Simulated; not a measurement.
**The ZrSi2N4 monolayer under a gate**

How does the ZrSi2N4 monolayer take up charge from its gate?

Program: an electronic-structure code. Level of theory: plane-wave DFT, PBE-D3(BJ), built-in PAW. Results are calculated unless marked as measured.

## (1) Starting point

The cell holds 7 atoms: 4 N, 2 Si and 1 Zr. Its edges and angles: a = 2.920 Å, b = 2.920 Å, c = 45.964 Å, α = 90.0°, β = 90.0°, γ = 120.0°. Vacuum lies along c.

Structure file:

```xyz
7
Lattice="2.9200 0.0000 0.0000 -1.4600 2.5288 0.0000 0.0000 0.0000 45.9642" Properties=species:S:1:pos:R:3
N     0.0000    0.0000   19.2500
Si    0.0000    1.6859   19.7194
N     0.0000    1.6859   21.4694
Zr    0.0000    0.0000   22.9821
N     0.0000    1.6859   24.4947
Si    0.0000    1.6859   26.2447
N     0.0000    0.0000   26.7142
```

## (2) Relaxation

The starting cell is a guess, so the in-plane lattice and the atoms are relaxed first, with the slab cut off from its images along the normal.

The input, input.yaml:

```yaml
crystal:
  lattice:
    - [2.92, 0.0, 0.0]
    - [-1.46, 2.5287941791, 0.0]
    - [0.0, 0.0, 45.9641524286]
  atoms:
    - { symbol: "N", position: [0.0, 0.0, 0.4188046332] }
    - { symbol: Si, position: [0.3333333333, 0.6666666667, 0.4290176418] }
    - { symbol: "N", position: [0.3333333333, 0.6666666667, 0.4670907903] }
    - { symbol: Zr, position: [0.0, 0.0, 0.5] }
    - { symbol: "N", position: [0.3333333333, 0.6666666667, 0.5329092097] }
    - { symbol: Si, position: [0.3333333333, 0.6666666667, 0.5709823582] }
    - { symbol: "N", position: [0.0, 0.0, 0.5811953668] }
  periodic: [true, true, false]
kpoints:
  mp_grid: { grid: [12, 12, 1] }
hamiltonian:
  xc: pbe
  dispersion: d3bj
scf:
  occupations: { method: fermi_dirac, width: 0.05 }
  convergence: { dr2_threshold: 1.0e-09 }
relax:
  f_tol: 0.004
  max_steps: 90
  cell: {}
output:
  write_potential: true
  write_density: true
  volumetric_format: npy
```

Launch:

```console
> dft run input.yaml --threads 4 --pin off --max-ram 6144MiB --backend cpu --events-out ev --progress --plain --runs-dir out
```

Numbers of over 12 decimals in the logs are rounded to 6 here.

The program printed:

```text
Warning: relax.cell: scf.convergence.dr2_threshold = 1e-9 eV is looser than the 2.2951074002e-10 eV advised for a relaxation that steers and ends on the stress (1e-10 eV for each atom of the cell: 7, times the square of relax.cell.stress_2d_tol = 0.05 N/m over 17.5 Å (the atoms' height at the walk's start and 5 Å past either face), 2.863e-2 GPa, over a crystal's default 0.05). What an SCF threshold leaves in a stress goes as its square root, and in the free energy as the threshold itself, and one threshold admits the most on a small cell: [figures from the program's tests cut] Set scf.convergence.dr2_threshold to 2.2951074002e-10 eV or tighter. [rest of the remark cut]
Engine: dft, x86_64-unknown-linux-gnu
Pseudopotentials: kind: paw
Pseudopotential: N, paw, valence charge 5, recommended cutoff 420 eV (normal), N.paw
Pseudopotential: Si, paw, valence charge 4, recommended cutoff 420 eV (normal), Si.paw
Pseudopotential: Zr, paw, valence charge 12, recommended cutoff 420 eV (normal), Zr.paw
Functional definition: PBE
  parameter kappa = 0.804
  parameter beta = 0.066725
  exchange = pbe_x(kappa = kappa, mu = beta*pi^2/3)
  correlation = pbe_c(beta = beta)
Crystal: 7 atoms, lattice volume = 339.403 Å³
Basis set: ecut = 420 eV, 6573 PW (Γ), exchange–correlation on 40×40×640 points (8 copies of the dense FFT grid, shifted against one another)
Bands: 27, of which v1, the nominal top of the filled ones, is band 20 counted from 1 (19 counted from 0)
Symmetry: 12 space group operations
Space group: P-6m2 (ITA 187), of the structure as read, at distance tolerance 7.0e-5 Å
k-points: 19 of 144 (time reversal used)
Non-local potential: N, projectors of the file, l = 0: 2, l = 1: 2, l = 2: 1
Non-local potential: Si, projectors of the file, l = 0: 2, l = 1: 2, l = 2: 2
Non-local potential: Zr, projectors of the file, l = 0: 3, l = 1: 2, l = 2: 2, l = 3: 2
PAW form: soft (Blöchl's): semilocal exchange-correlation on the pseudo side does not see the compensation charge
PAW one-centre angular grid: N, 110 points (default); XC on 64 Gauss nodes
PAW one-centre angular grid: Si, 110 points (default); XC on 64 Gauss nodes
PAW one-centre angular grid: Zr, 590 points (default); XC on 64 Gauss nodes
Initial density: superposition of atomic densities (neutral atoms: chi_scale 0, normalization atom), corrected by the library's trained network
Initial wavefunctions: pseudopotential atomic-orbital guess
Functional: x = pbe(κ = 0.804, μ = 0.219515), c = pbe(β = 0.066725)
SCF iter   1: F=—  HF=-6998.461379 eV  |F-HF|=—  |Δ(HF+E_count)|=         —  Δρ=5.66e-3  dr2=1.16e-1  ethr=1.77e-3  ⟨swp⟩=12.8  Hψ=4410  notcnv=0  defer=7
preconditioner: auto → LDOS  [insulator: Δε(μ)=0.227 eV  Ē_g=11.352 eV  σ=0.050 eV  W_gap=0.81  n_scr=26 (ndim 8)  ℏωp=11.4 eV  f_vac=0.759  D(μ)=0.28/eV (n_scr^D=4)  ε∞_Penn≈2.0  β→1.0]
SCF iter   2: F=—  HF=-6998.525731 eV  |F-HF|=—  |Δ(HF+E_count)|=   6.44e-2  Δρ=1.03e-2  dr2=6.05e-1  ethr=2.91e-4  ⟨swp⟩=4.8  Hψ=1478  notcnv=0  defer=33  recentre
SCF iter   3: F=—  HF=-6998.453091 eV  |F-HF|=—  |Δ(HF+E_count)|=   7.26e-2  Δρ=2.78e-3  dr2=3.14e-2  ethr=2.91e-4  ⟨swp⟩=3.9  Hψ=949  notcnv=0  defer=33
SCF iter   4: F=—  HF=-6998.452221 eV  |F-HF|=—  |Δ(HF+E_count)|=   8.69e-4  Δρ=5.28e-4  dr2=2.91e-3  ethr=7.84e-5  ⟨swp⟩=3.2  Hψ=1065  notcnv=0  defer=33
SCF iter   5: F=—  HF=-6998.452123 eV  |F-HF|=—  |Δ(HF+E_count)|=   9.84e-5  Δρ=2.25e-4  dr2=1.66e-4  ethr=7.26e-6  ⟨swp⟩=3.5  Hψ=1104  notcnv=0  defer=33
SCF iter   6: F=—  HF=-6998.452210 eV  |F-HF|=—  |Δ(HF+E_count)|=   8.74e-5  Δρ=8.59e-5  dr2=2.03e-5  ethr=4.15e-7  ⟨swp⟩=3.4  Hψ=1153  notcnv=0  defer=33
SCF iter   7: F=—  HF=-6998.452085 eV  |F-HF|=—  |Δ(HF+E_count)|=   1.25e-4  Δρ=3.25e-5  dr2=5.21e-6  ethr=5.07e-8  ⟨swp⟩=3.1  Hψ=1079  notcnv=0  defer=33
SCF iter   8: F=—  HF=-6998.452088 eV  |F-HF|=—  |Δ(HF+E_count)|=   2.05e-6  Δρ=8.50e-6  dr2=2.09e-7  ethr=1.30e-8  ⟨swp⟩=3.3  Hψ=931  notcnv=0  defer=33
SCF iter   9: F=—  HF=-6998.452143 eV  |F-HF|=—  |Δ(HF+E_count)|=   5.55e-5  Δρ=2.16e-6  dr2=1.22e-8  ethr=5.24e-10  ⟨swp⟩=3.7  Hψ=1266  notcnv=0  defer=33
SCF iter  10: F=—  HF=-6998.452143 eV  |F-HF|=—  |Δ(HF+E_count)|=   1.57e-8  Δρ=7.83e-7  dr2=1.70e-9  ethr=3.05e-11  ⟨swp⟩=3.6  Hψ=1183  notcnv=0  defer=33
SCF iter  11: F=-6998.452143 eV  HF=-6998.452143 eV  |F-HF|=1.18e-9  |Δ(HF+E_count)|=   4.45e-8  Δρ=2.47e-7  dr2=2.01e-10  ethr=2.50e-12  ⟨swp⟩=13.0  Hψ=4421  notcnv=0
SCF 1 converged in 11 iterations: F = -6998.452143 eV  dr2 = 2.01e-10
  greatest PAW one-centre occupation: 0.996 electrons in one spin orbital (limit 2), on the Zr atom at site 3 (counted from 0), in its partial waves of l = 0
relax step   1: F+E_penalty+E_count = -6998.45214305 eV  Δ(F+E_penalty+E_count) = +0.000e0 eV  max|allowed force component| = 3.462e0 eV/Å  Δτ_max = 0.0000 Å  P = +16.971 N/m  Ω = 339.403 Å³  fix = [c, alpha, beta]  reactions: c +0.000 N/m  (11 SCF iters, accepted)
Crystal: 7 atoms, lattice volume = 348.194 Å³
Basis set: ecut = 420 eV, 6681 PW (Γ), exchange–correlation on 40×40×640 points (8 copies of the dense FFT grid, shifted against one another)
Initial density: handed on by an earlier stage of this run
Initial wavefunctions: those handed on with the density
SCF iter   1: F=—  HF=-6999.936721 eV  |F-HF|=—  |Δ(HF+E_count)|=         —  Δρ=1.71e-2  dr2=1.31e0  ethr=3.10e-3  ⟨swp⟩=14.7  Hψ=3725  notcnv=0  defer=4
preconditioner: auto → Resta (q_TF=auto, 1.902 Å⁻¹)  ε∞=1.9  [insulator: Δε(μ)=0.895 eV  Ē_g=11.683 eV  σ=0.050 eV  W_gap=1.00  n_scr=26 (ndim 8)  ℏωp=11.3 eV  f_vac=0.772  D(μ)=0.00/eV (n_scr^D=0)  ε∞_Penn≈1.9  vacuum switching on, ρ_ref=9.9e-3 e/Å³]
SCF iter   2: F=—  HF=-6999.704420 eV  |F-HF|=—  |Δ(HF+E_count)|=   2.32e-1  Δρ=7.40e-3  dr2=3.71e-1  ethr=3.10e-3  ⟨swp⟩=4.9  Hψ=1280  notcnv=0  defer=24
SCF iter   3: F=—  HF=-6999.655436 eV  |F-HF|=—  |Δ(HF+E_count)|=   4.90e-2  Δρ=5.08e-3  dr2=8.06e-2  ethr=9.27e-4  ⟨swp⟩=5.5  Hψ=1368  notcnv=0  defer=25
SCF iter   4: F=—  HF=-6999.649154 eV  |F-HF|=—  |Δ(HF+E_count)|=   6.28e-3  Δρ=2.78e-3  dr2=1.98e-2  ethr=2.02e-4  ⟨swp⟩=4.2  Hψ=1209  notcnv=0  defer=25
SCF iter   5: F=—  HF=-6999.646576 eV  |F-HF|=—  |Δ(HF+E_count)|=   2.58e-3  Δρ=7.84e-4  dr2=1.35e-3  ethr=4.95e-5  ⟨swp⟩=3.1  Hψ=1132  notcnv=0  defer=25
SCF iter   6: F=—  HF=-6999.646786 eV  |F-HF|=—  |Δ(HF+E_count)|=   2.11e-4  Δρ=2.41e-4  dr2=1.51e-4  ethr=3.37e-6  ⟨swp⟩=3.5  Hψ=1133  notcnv=0  defer=25
SCF iter   7: F=—  HF=-6999.646813 eV  |F-HF|=—  |Δ(HF+E_count)|=   2.66e-5  Δρ=5.65e-5  dr2=6.34e-6  ethr=3.76e-7  ⟨swp⟩=3.3  Hψ=1085  notcnv=0  defer=25
[...]
relax step   5: F+E_penalty+E_count = -6999.84258944 eV  Δ(F+E_penalty+E_count) = -1.483e-3 eV  max|allowed force component| = 1.321e-2 eV/Å  Δτ_max = 0.0051 Å  P = -0.032 N/m  Ω = 364.711 Å³  energy of the carried Pulay correction = -1.566e-2 eV  fix = [c, alpha, beta]  reactions: c +0.000 N/m  (8 SCF iters, accepted)
relax step   6: F+E_penalty+E_count = -6999.84262584 eV  Δ(F+E_penalty+E_count) = -3.640e-5 eV  max|allowed force component| = 1.387e-4 eV/Å  Δτ_max = 0.0003 Å  P = -0.002 N/m  Ω = 364.663 Å³  energy of the carried Pulay correction = -1.563e-2 eV  fix = [c, alpha, beta]  reactions: c +0.000 N/m  (6 SCF iters, accepted)
relax step   7: F+E_penalty+E_count = -6999.86775989 eV  Δ(F+E_penalty+E_count) = -2.513e-2 eV  max|allowed force component| = 1.754e-3 eV/Å  Δτ_max = 0.0000 Å  P = +0.589 N/m  Ω = 364.663 Å³  fix = [c, alpha, beta]  reactions: c +0.000 N/m  stress off target by 5.89e-1 N/m on what of the cell is left free  SCF on the basis re-selected at this cell (its energy is not comparable with the rows above)  (7 SCF iters)
relax step   8: F+E_penalty+E_count = -6999.86761837 eV  Δ(F+E_penalty+E_count) = +1.415e-4 eV  max|allowed force component| = 2.457e-3 eV/Å  Δτ_max = 0.0020 Å  P = +0.046 N/m  Ω = 365.386 Å³  energy of the carried Pulay correction = -4.532e-4 eV  fix = [c, alpha, beta]  reactions: c +0.000 N/m  (8 SCF iters, accepted)
relax step   9: F+E_penalty+E_count = -6999.86808253 eV  Δ(F+E_penalty+E_count) = -4.642e-4 eV  max|allowed force component| = 2.465e-3 eV/Å  Δτ_max = 0.0000 Å  P = +0.050 N/m  Ω = 365.386 Å³  fix = [c, alpha, beta]  reactions: c +0.000 N/m  stress off target by 5.01e-2 N/m on what of the cell is left free  SCF on the basis re-selected at this cell (its energy is not comparable with the rows above)  (5 SCF iters)
relax step  10: F+E_penalty+E_count = -6999.86804515 eV  Δ(F+E_penalty+E_count) = +3.738e-5 eV  max|allowed force component| = 1.840e-5 eV/Å  Δτ_max = 0.0001 Å  P = +0.001 N/m  Ω = 365.451 Å³  energy of the carried Pulay correction = -3.988e-5 eV  fix = [c, alpha, beta]  reactions: c +0.000 N/m  (5 SCF iters, accepted)
iter 1 solved again at ethr=3.63e-7 eV; its pass at ethr=3.10e-3 eV (dr2=1.45e-4 eV) is discarded
SCF iter   1: F=—  HF=-6999.867875 eV  |F-HF|=—  |Δ(HF+E_count)|=         —  Δρ=2.52e-6  dr2=1.19e-8  ethr=3.63e-7  ⟨swp⟩=6.6  Hψ=7189  notcnv=0
eigensolver tolerance schedule: the retry pair's looser diagonalisation over-reported the residual by 12199.35 of it (diagonalisation noise at an unbounded share of the residual, at the tolerance the schedule requests for it); recorded, not acted on — ethr = c·dr2/N_el stays at c = 1.0e-1
preconditioner: auto → Resta (q_TF=auto, 1.887 Å⁻¹)  ε∞=1.9  [insulator: Δε(μ)=1.291 eV  Ē_g=11.603 eV  σ=0.050 eV  W_gap=1.00  n_scr=26 (ndim 8)  ℏωp=11.0 eV  f_vac=0.770  D(μ)=0.00/eV (n_scr^D=0)  ε∞_Penn≈1.9  vacuum switching on, ρ_ref=9.8e-3 e/Å³]
SCF iter   2: F=—  HF=-6999.868089 eV  |F-HF|=—  |Δ(HF+E_count)|=   2.14e-4  Δρ=1.59e-6  dr2=8.75e-9  ethr=2.98e-11  ⟨swp⟩=6.5  Hψ=2225  notcnv=0
SCF iter   3: F=—  HF=-6999.868089 eV  |F-HF|=—  |Δ(HF+E_count)|=   1.46e-9  Δρ=8.53e-7  dr2=1.26e-9  ethr=2.19e-11  ⟨swp⟩=2.9  Hψ=808  notcnv=0
SCF iter   4: F=-6999.868089 eV  HF=-6999.868089 eV  |F-HF|=1.26e-10  |Δ(HF+E_count)|=  1.73e-11  Δρ=6.07e-7  dr2=6.27e-10  ethr=2.50e-12  ⟨swp⟩=19.4  Hψ=5039  notcnv=0
SCF 11 converged in 4 iterations: F = -6999.868089 eV  dr2 = 6.27e-10
relax step  11: F+E_penalty+E_count = -6999.86808945 eV  Δ(F+E_penalty+E_count) = -4.430e-5 eV  max|allowed force component| = 5.280e-5 eV/Å  Δτ_max = 0.0000 Å  P = +0.001 N/m  Ω = 365.451 Å³  fix = [c, alpha, beta]  reactions: c +0.000 N/m  stress off target by 9.99e-4 N/m on what of the cell is left free  SCF on the basis re-selected at this cell (its energy is not comparable with the rows above)  (4 SCF iters)
basis re-selected at this cell: Δ(F+E_penalty+E_count) = -4.430e-5 eV, ΔP = +0.000 N/m vs the last step (what re-selecting the basis moved, of the pressure what is left beyond the Pulay correction that the steps carried, after the strain that the cell walked since its last selection, with what the two solves' SCF thresholds leave and, on support functions, any second-order correction that the steps lacked; it is no m [...]
WARN: The output density's exchange-correlation potential varies sharply where the density is thin. Do not read a vacuum level from v_tot or v_xc, or from such a field of the output density. On a cell that repeats whose density bears no net charge and no dipole along the vacuum's axis use v_es (v_loc + v_h of the components); under efield.dipole_correction with no amplitude use v_es + v_field, which holds any externa [...]
SCF converged after 4 iterations
Free energy (F): -6999.868089 eV
Harris-Foulkes:  -6999.868089 eV  (|F-HF|=1.26e-10)
Internal energy: -6999.868089 eV  (E = F + TS)
E sigma→0 (E₀):  -6999.868089 eV
Entropy (-TS):   -0.000001 eV (-0.000 meV/atom)
Fermi energy:    -5.618454 eV
--- Per-component energies (eV) ---
  E_band       = -706.261664
  E_kinetic    = 959.077724
  E_local      = -161844.064385  (includes V_loc(G=0)·N_el)
  E_nonlocal   = 306.081653
  E_hartree    = 80316.510198
  E_xc         = -518.876723
  E_vxc        = -598.734165  (∫ρ·V_xc dr)
  E_paw        = -4488.644578  (= ΣΔE_a)
  E_vpaw       = -161.642511  (= ΣTr[D̂ρ^β])
  E_aug_tail   = 0.000429  (compensation charges beyond the density's cutoff)
  E_ewald      = 78271.778893
  E_disp       = -1.731301  (pairwise vdW)
  E_smearing   = -0.000001  (= −TS)
  E_closure    = 0.000000  (closes the sum)
  Σ components = -6999.868089   (vs F -6999.868089, Δ=0.00e0)
--- Forces (eV/Å), atoms counted from 1 ---
  atom   1  N     -0.00000000    -0.00000000     0.00001132
  atom   2  Si    -0.00000000     0.00000000     0.00002071
  atom   3  N     -0.00000000    -0.00000000    -0.00005280
  atom   4  Zr     0.00000000    -0.00000000     0.00000000
  atom   5  N      0.00000000    -0.00000000     0.00005280
  atom   6  Si    -0.00000000     0.00000000    -0.00002071
  atom   7  N     -0.00000000    -0.00000000    -0.00001132
  max |Σ_I F_I| component: 1.11e-16 eV/Å
--- 2D stress c σ (N/m, compression-positive) ---
        0.000999       0.000000       0.000000
        0.000000       0.000999       0.000000
        0.000000       0.000000       0.000000
  P = ½ c Tr σ = 0.0010 N/m
--- Band table (eV; the first three rows and the last of 19) ---
  k-point 0: bands = [... 16 lower, -8.4557, -7.2998, -7.2813, -7.2813, -4.1071, -2.2309, -1.9791, -1.3085, ... 3 higher]
  k-point 1: bands = [... 16 lower, -8.3394, -7.4717, -7.3907, -7.1143, -4.0613, -2.2157, -1.9966, -1.2654, ... 3 higher]
  k-point 2: bands = [... 16 lower, -8.0209, -7.6726, -7.6694, -7.1285, -4.3550, -2.0869, -1.6614, -1.1271, ... 3 higher]
  k-point 18: bands = [... 16 lower, -8.9584, -8.6657, -6.9490, -6.1970, -4.3583, -1.5370, -0.8491, 0.4125, ... 3 higher]
  the weakly bound empty levels are not read free of the cell's end (no_gap_told)
--- Relaxed structure (8 steps of the walk, 8 accepted, 3 SCFs on fresh bases) ---
  F+E_penalty+E_count = -6999.86808945 eV   max|allowed force component| = 5.280e-5 eV/Å   (the final SCF, on the basis selected at the relaxed cell)
  cell:  # Å, volume = 365.4505 Å³
    - [3.029977, 0.0, 0.0]
    - [-1.514989, 2.624037, 0.0]
    - [0.0, 0.0, 45.9641524286]
  atoms:
    - { symbol: N, position: [1.057355261855499e-17, -5.1357255561990634e-17, 0.424357] }
    - { symbol: Si, position: [0.333333, 0.666667, 0.434753] }
    - { symbol: N, position: [0.333333, 0.666667, 0.472543] }
    - { symbol: Zr, position: [1.057355261855499e-17, -5.1357255561990634e-17, 0.500000] }
    - { symbol: N, position: [0.333333, 0.666667, 0.527457] }
    - { symbol: Si, position: [0.333333, 0.666667, 0.565247] }
    - { symbol: N, position: [1.057355261855499e-17, -5.1357255561990634e-17, 0.575643] }
```

Wall time 32 s (4 threads of Intel Xeon 6975P-C (Granite Rapids), shared host); peak memory 0.82 GiB.

The steps of the relaxation:

| step | energy less that of the first step (eV) | largest force component (eV/Å) | volume (Å³) |
| --- | --- | --- | --- |
| 1 | 0.0000 | 3.4622 | 339.40 |
| 2 | -1.1945 | 0.8549 | 348.19 |
| 3 | -1.3735 | 0.6773 | 362.06 |
| 4 | -1.3890 | 0.2122 | 364.66 |
| 5 | -1.3904 | 0.0132 | 364.71 |
| 6 | -1.3905 | 0.0001 | 364.66 |
| 7* | -1.4156 | 0.0018 | 364.66 |
| 8 | -1.4155 | 0.0025 | 365.39 |
| 9* | -1.4159 | 0.0025 | 365.39 |
| 10 | -1.4159 | 0.0000 | 365.45 |
| 11* | -1.4159 | 0.0001 | 365.45 |

Relaxation steps marked * repeat the geometry before them on a plane-wave basis chosen anew for their cell, so energy and pressure can jump there.

Forces are held to the 12 operations that the run works with; a distortion that breaks them can't arise in this run.

| cell as run | before | after | change |
| --- | --- | --- | --- |
| a (Å) | 2.920 | 3.030 | +3.8 % |
| b (Å) | 2.920 | 3.030 | +3.8 % |

The atoms that moved most (Å, along periodic axes as changes of fractional coordinates times the final cell, across vacuum about the mean position):

| atom | dx | dy | dz | length |
| --- | --- | --- | --- | --- |
| Si6 | 0.000 | 0.000 | -0.264 | 0.264 |
| Si2 | 0.000 | 0.000 | 0.264 | 0.264 |
| N7 | 0.000 | 0.000 | -0.255 | 0.255 |
| N1 | 0.000 | 0.000 | 0.255 | 0.255 |
| N5 | 0.000 | 0.000 | -0.251 | 0.251 |
| N3 | 0.000 | 0.000 | 0.251 | 0.251 |

Final coordinates:

```xyz
7
Lattice="3.0300 0.0000 0.0000 -1.5150 2.6240 0.0000 0.0000 0.0000 45.9642" Properties=species:S:1:pos:R:3
N     0.0000    0.0000   19.5052
Si    0.0000    1.7494   19.9831
N     0.0000    1.7494   21.7200
Zr    0.0000    0.0000   22.9821
N     0.0000    1.7494   24.2441
Si    0.0000    1.7494   25.9811
N     0.0000    0.0000   26.4589
```

The lattice constant a goes from 2.920 to 3.030 Å.

(Part 1 of 3 ends here.)

[Logs are printed without paths, hosts, clocks, repeated set-up lines and the standing remarks that a program may print on its own settings, such as how far it seeks lower states.]

[Hosts, paths, dates, database ids (printed as entryN), source tags and the programs' standing remarks are cut or masked in the printed files.]

[Maps of the electrostatic potential energy from the program leave out the sawtooth potential of an applied field or a dipole correction, so their vacuum need not be flat; planar profiles and work functions include it.]
